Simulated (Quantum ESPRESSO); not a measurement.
# How volume moves the moments of MnPt

Aim: follow moments and order energies of MnPt with volume.

Calculated with Quantum ESPRESSO 7.5; PBE; plane waves with GBRV 1.5 PBE potentials, no spin-orbit coupling.

Most raw output is cut from this account.

## 1. Set-up

It takes space group P4/mmm (No. 123, tetragonal). The conventional cell has a = 2.828 Å, b = 2.828 Å, c = 3.670 Å, α = 90.00°, β = 90.00°, γ = 90.00°. Nearest to Mn lie 8 Pt at 2.71 Å and 4 Mn at 2.83 Å. Nearest to Pt lie 8 Mn at 2.71 Å and 4 Pt at 2.83 Å. Farther neighbours are not listed.

The lattice constants were typed from memory of published values and not checked against a source.

## 2. Volume 0.88, ferro ++

All lengths scale alike; the factor is that of the volume. Atoms keep their fractional places. Seeded atoms are those given a starting moment.

pw.in reads:

```
&CONTROL
  calculation = 'scf'
  prefix = 'pwscf'
  outdir = './tmp'
  pseudo_dir = './pseudo'
  disk_io = 'nowf'
  tprnfor = .true.
  tstress = .true.
/
&SYSTEM
  ibrav = 0
  celldm(1) = 8
  nat = 4
  ntyp = 2
  ecutwfc = 40
  ecutrho = 280
  nbnd = 44
  occupations = 'smearing'
  smearing = 'fd'
  degauss = 0.00367493
  nspin = 2
  starting_magnetization(1) = 0.2333
  starting_magnetization(2) = 0
/
&ELECTRONS
  conv_thr = 8d-09
  electron_maxstep = 150
  mixing_beta = 0.3
/
ATOMIC_SPECIES
Mn     54.9380 mn_pbe_v1.5.uspp.F.UPF
Pt    195.0840 pt_pbe_v1.4.uspp.F.UPF
CELL_PARAMETERS alat
   0.9054471277942    0.0000000000000    0.0000000000000
   0.0000000000000    0.9054471277942    0.0000000000000
   0.0000000000000    0.0000000000000    0.8307477397502
ATOMIC_POSITIONS crystal
Mn      0.0000000000    0.0000000000    0.0000000000
Mn      0.5000000000    0.5000000000    0.0000000000
Pt      0.5000000000    0.0000000000    0.5000000000
Pt      0.0000000000    0.5000000000    0.5000000000
K_POINTS automatic
8 8 8 0 0 0
```

The run is started by

```console
OMP_NUM_THREADS=1 mpirun -n 4 pw.x -nk 4 -in pw.in > pw.out
```

It took 56 s on 4 MPI ranks of Intel Xeon at 2.70GHz, shared host; peak memory 0.51 GiB; 3.7 min of CPU time.

Spin moment in the atom's sphere by atom:

```csv
atom,spin moment in the atom's sphere (μB)
Mn1,3.25
Mn2,3.25
Pt3,0.33
Pt4,0.33
```

Numbers from this step:

```
smearing term TS       : 0.03601 eV
pressure               : 31.81 GPa
magnetization          : 7.337 μB
absolute magnetization : 7.512 μB
final state            : ferromagnetic
```

## 3. Volume 0.88, antiferro +-

Changes to pw.in since step 2:

```diff
@@ -13,6 +13,6 @@
   nat = 4
-  ntyp = 2
+  ntyp = 3
   ecutwfc = 40
   ecutrho = 280
-  nbnd = 44
+  nbnd = 41
   occupations = 'smearing'
@@ -22,3 +22,4 @@
   starting_magnetization(1) = 0.2333
-  starting_magnetization(2) = 0
+  starting_magnetization(2) = -0.2333
+  starting_magnetization(3) = 0
 /
@@ -30,3 +31,4 @@
 ATOMIC_SPECIES
-Mn     54.9380 mn_pbe_v1.5.uspp.F.UPF
+Mn1    54.9380 mn_pbe_v1.5.uspp.F.UPF
+Mn2    54.9380 mn_pbe_v1.5.uspp.F.UPF
 Pt    195.0840 pt_pbe_v1.4.uspp.F.UPF
@@ -37,4 +39,4 @@
 ATOMIC_POSITIONS crystal
-Mn      0.0000000000    0.0000000000    0.0000000000
-Mn      0.5000000000    0.5000000000    0.0000000000
+Mn1     0.0000000000    0.0000000000    0.0000000000
+Mn2     0.5000000000    0.5000000000    0.0000000000
 Pt      0.5000000000    0.0000000000    0.5000000000
```

It took 55 s on 4 MPI ranks; peak memory 0.51 GiB; 3.6 min of CPU time.

Spin moment in the atom's sphere by atom:

```csv
atom,spin moment in the atom's sphere (μB)
Mn1,3.39
Mn2,-3.39
Pt3,0.00
Pt4,0.00
```

This step gave:

```
smearing term TS       : 0.005730 eV
pressure               : 29.78 GPa
magnetization          : 0 μB
absolute magnetization : 7.227 μB
final state            : antiferromagnetic
```

## 4. Volume 0.88, no spin polarisation

Changes to pw.in since step 3:

```diff
@@ -13,3 +13,3 @@
   nat = 4
-  ntyp = 3
+  ntyp = 2
   ecutwfc = 40
@@ -20,6 +20,2 @@
   degauss = 0.00367493
-  nspin = 2
-  starting_magnetization(1) = 0.2333
-  starting_magnetization(2) = -0.2333
-  starting_magnetization(3) = 0
 /
@@ -31,4 +27,3 @@
 ATOMIC_SPECIES
-Mn1    54.9380 mn_pbe_v1.5.uspp.F.UPF
-Mn2    54.9380 mn_pbe_v1.5.uspp.F.UPF
+Mn     54.9380 mn_pbe_v1.5.uspp.F.UPF
 Pt    195.0840 pt_pbe_v1.4.uspp.F.UPF
@@ -39,4 +34,4 @@
 ATOMIC_POSITIONS crystal
-Mn1     0.0000000000    0.0000000000    0.0000000000
-Mn2     0.5000000000    0.5000000000    0.0000000000
+Mn      0.0000000000    0.0000000000    0.0000000000
+Mn      0.5000000000    0.5000000000    0.0000000000
 Pt      0.5000000000    0.0000000000    0.5000000000
```

Elapsed: 33 s, on 4 MPI ranks; peak memory 0.41 GiB; 2.2 min of CPU time.

Read from the output:

- smearing term TS: 0.07205 eV
- pressure: 5.835 GPa
- final state: non-magnetic (no spin polarisation)

## 5. Volume 1.12, ferro ++

Changes to pw.in since step 4:

```diff
@@ -16,3 +16,3 @@
   ecutrho = 280
-  nbnd = 41
+  nbnd = 44
   occupations = 'smearing'
@@ -20,2 +20,5 @@
   degauss = 0.00367493
+  nspin = 2
+  starting_magnetization(1) = 0.2333
+  starting_magnetization(2) = 0
 /
@@ -30,5 +33,5 @@
 CELL_PARAMETERS alat
-   0.9054471277942    0.0000000000000    0.0000000000000
-   0.0000000000000    0.9054471277942    0.0000000000000
-   0.0000000000000    0.0000000000000    0.8307477397502
+   0.9812391756231    0.0000000000000    0.0000000000000
+   0.0000000000000    0.9812391756231    0.0000000000000
+   0.0000000000000    0.0000000000000    0.9002869436347
 ATOMIC_POSITIONS crystal
```

Elapsed: 64 s, on 4 MPI ranks; peak memory 0.59 GiB; 4.2 min of CPU time.

Numbers from this step:

```yaml
smearing_term_ts: 0.01908 eV
pressure: -12.19 GPa
magnetization: 8.842 μB
absolute_magnetization: 9.05 μB
final_state: ferromagnetic
largest_moment: 4.000 μB
```

## 6. All points

The runs not shown differ from these in the moved quantity alone.

States, by row:

```csv
volume,ferro ++,antiferro +-,no spin polarisation
0.88,ferromagnetic,antiferromagnetic,non-magnetic
0.91,ferromagnetic,antiferromagnetic,non-magnetic
0.94,ferromagnetic,antiferromagnetic,non-magnetic
0.97,ferromagnetic,antiferromagnetic,non-magnetic
1,ferromagnetic,antiferromagnetic,non-magnetic
1.03,ferromagnetic,antiferromagnetic,non-magnetic
1.06,ferromagnetic,antiferromagnetic,non-magnetic
1.09,ferromagnetic,antiferromagnetic,non-magnetic
1.12,ferromagnetic,antiferromagnetic,non-magnetic
```

Largest site moment against volume:

```csv
volume (factor),ferro ++ (μB),antiferro +- (μB)
0.8800,3.25,3.39
0.9100,3.44,3.48
0.9400,3.57,3.57
0.9700,3.67,3.65
1.0000,3.75,3.72
1.0300,3.82,3.79
1.0600,3.88,3.85
1.0900,3.94,3.91
1.1200,4.00,3.97
```

Table of energy less that of the parallel start by volume; values in meV a seeded atom:

```csv
volume (factor),antiferro +-,no spin polarisation
0.8800,-426,395
0.9100,-410,540
0.9400,-388,686
0.9700,-364,830
1.0000,-340,969
1.0300,-318,1102
1.0600,-296,1231
1.0900,-276,1353
1.1200,-257,1471
```

Table of energy over the lowest by volume; values in meV an atom:

```csv
volume (factor),ferro ++,antiferro +-,no spin polarisation
0.8800,358,145,555
0.9100,280,75.5,550
0.9400,225,30.8,568
0.9700,189,6.78,604
1.0000,170,0,655
1.0300,166,7.66,718
1.0600,176,27.4,791
1.0900,195,57.1,872
1.1200,224,95.1,959
```

## 7. Summary of results

| Item | Value |
| --- | --- |
| moment, parallel start | 3.25 to 4.00 μB |
| states met from these starts | antiferromagnetic and ferromagnetic |

**Reading.** The moment of the parallel start goes from 3.25 μB at 0.88 to 4.00 μB at 1.12. The net moment of the cell goes from 7.34 to 8.84 μB. The radius of the spheres follows the nearest distance, so part of the change of the site moments is the spheres'. The largest moment of the start antiferro +- lies between 3.39 and 3.97 μB. The start antiferro +- lies under the parallel one at every finished point, by 257 to 426 meV a seeded atom.

[Logs and program files are shortened in this print: banners, set-up blocks, solver, clock and traceback lines can be left out without a mark of their own.]

[Logs are printed without paths, hosts, clocks, repeated set-up lines and the standing remarks that a program may print on its own settings, such as how far it seeks lower states.]

[Hosts, paths, dates, database ids (printed as entryN), source tags and the programs' standing remarks are cut or masked in the printed files.]

[Where a cell is said to come from a database of computed structures, the database is the Materials Project.]
